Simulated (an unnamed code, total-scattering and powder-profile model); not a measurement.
# Local structure from G(r)

The sample is crystalline KCuI2F. Simulated PDF in the usual small-box form: Gaussian pair peaks weighted by bi bj/⟨b⟩² (atomic numbers for X-rays), the baseline −4πρ₀r, resolution damping and a Fourier cut at Qmax. Settings: neutron weights, Uiso I 0.0065, Cu 0.0085, K 0.0083, F 0.0088 Å², Qmax 30 Å⁻¹, Qdamp 0.017 Å⁻¹, Qbroad 0 Å⁻¹, δ₂ 2 Å², r up to 10.0 Å.

r in Å, G in Å⁻²: 0.90 -0.4, 1.00 -0.5, 1.10 -0.5, 1.20 -0.6, 1.30 -0.6, 1.40 -0.7, 1.50 -0.7, 1.60 -0.8, 1.70 -0.8, 1.80 -0.7, 1.90 0.5, 2.00 1.4, 2.10 0.3, 2.20 -0.9, 2.30 -1.1, 2.40 -1.2, 2.50 -1.2, 2.60 -0.8, 2.70 0.6, 2.80 1.5, 2.90 0.3, 3.00 -1.1, 3.10 -1.4, 3.20 -1.0, 3.30 0.9, 3.40 3.4, 3.50 2.8, 3.60 0.0, 3.70 -1.3, 3.80 -0.5, 3.90 1.4, 4.00 1.9, 4.10 0.1, 4.20 -1.2, 4.30 -0.8, 4.40 -0.1, 4.50 -0.4, 4.60 -1.3, 4.70 -1.2, 4.80 0.1, 4.90 0.4, 5.00 -0.9, 5.10 -2.1, 5.20 -2.5, 5.30 -2.4, 5.40 -1.5, 5.50 1.0, 5.60 2.8, 5.70 1.7, 5.80 0.1, 5.90 0.1, 6.00 0.0, 6.10 -0.6, 6.20 -0.5, 6.30 -0.4, 6.40 0.5, 6.50 3.4, 6.60 4.6, 6.70 2.8, 6.80 1.4, 6.90 0.8, 7.00 -0.7, 7.10 -1.7, 7.20 -1.5, 7.30 -0.5, 7.40 0.3, 7.50 -0.7, 7.60 -2.5, 7.70 -3.1, 7.80 -2.4, 7.90 -1.2, 8.00 -0.4, 8.10 0.0, 8.20 -0.1, 8.30 -0.5, 8.40 -0.3, 8.50 1.0, 8.60 2.8, 8.70 3.9, 8.80 4.3, 8.90 3.6, 9.00 1.2, 9.10 -1.0, 9.20 -2.1, 9.30 -2.7, 9.40 -3.4, 9.50 -3.1, 9.60 -0.8, 9.70 1.6, 9.80 1.3, 9.90 -0.3, 10.00 -0.1

Q: Which pairs make the first peaks, at what distances and how many?

| maximum (Å) | G (Å⁻²) | heaviest pairs near it |
| --- | --- | --- |
| 1.99 | 1.4 | Cu–F 1.995 Å, 2 per Cu on average |
| 2.79 | 1.5 | I–Cu 2.796 Å, 2 per I on average |
| 3.43 | 3.6 | I–F 3.435 Å, 4 per I on average; I–K 3.435 Å, 4 per I on average |
| 3.97 | 2.0 | I–I 3.954 to 3.990 Å, 6 per I on average; K–F 3.954 Å, 4 per K on average; Cu–Cu 3.990 Å, 2 per Cu on average |

Weights bi bj/⟨b⟩² an atom pair: I–I 0.91, I–Cu 1.34, I–K 0.64, I–F 0.98, Cu–Cu 1.95, Cu–K 0.93, Cu–F 1.43, K–K 0.44, K–F 0.68, F–F 1.05.

Some elements scatter nearly alike (I and F), so their split among the neighbours comes from the model, not from G(r).

Below the shortest distance G follows −4πρ₀r with ρ₀ = 0.0401 Å⁻³, a slope of -0.504 Å⁻³. The cut at Qmax adds ripples of period 2π/Qmax = 0.21 Å.

The structure:

Space group Cmmm (no. 65), a = 7.9047 Å, b = 7.9097 Å, c = 3.9904 Å.

| site | atom | x | y | z |
| --- | --- | --- | --- | --- |
| 4e | I | 1/4 | 1/4 | 0 |
| 2b | Cu | 1/2 | 0 | 0 |
| 2d | K | 0 | 0 | 1/2 |
| 2c | F | 1/2 | 0 | 1/2 |

A made-up structure: cell and coordinates come from a PBEsol relaxation of a made-up starting structure.

The run (unnamed code, cell relaxation, PBEsol, spin-polarised, KCuI2F, 5 atoms, k-mesh 5×5×6, cutoff 420 eV) took 56 s on 4 threads of Arm Neoverse V2, shared host.

[A formula made up here can match a known compound.]
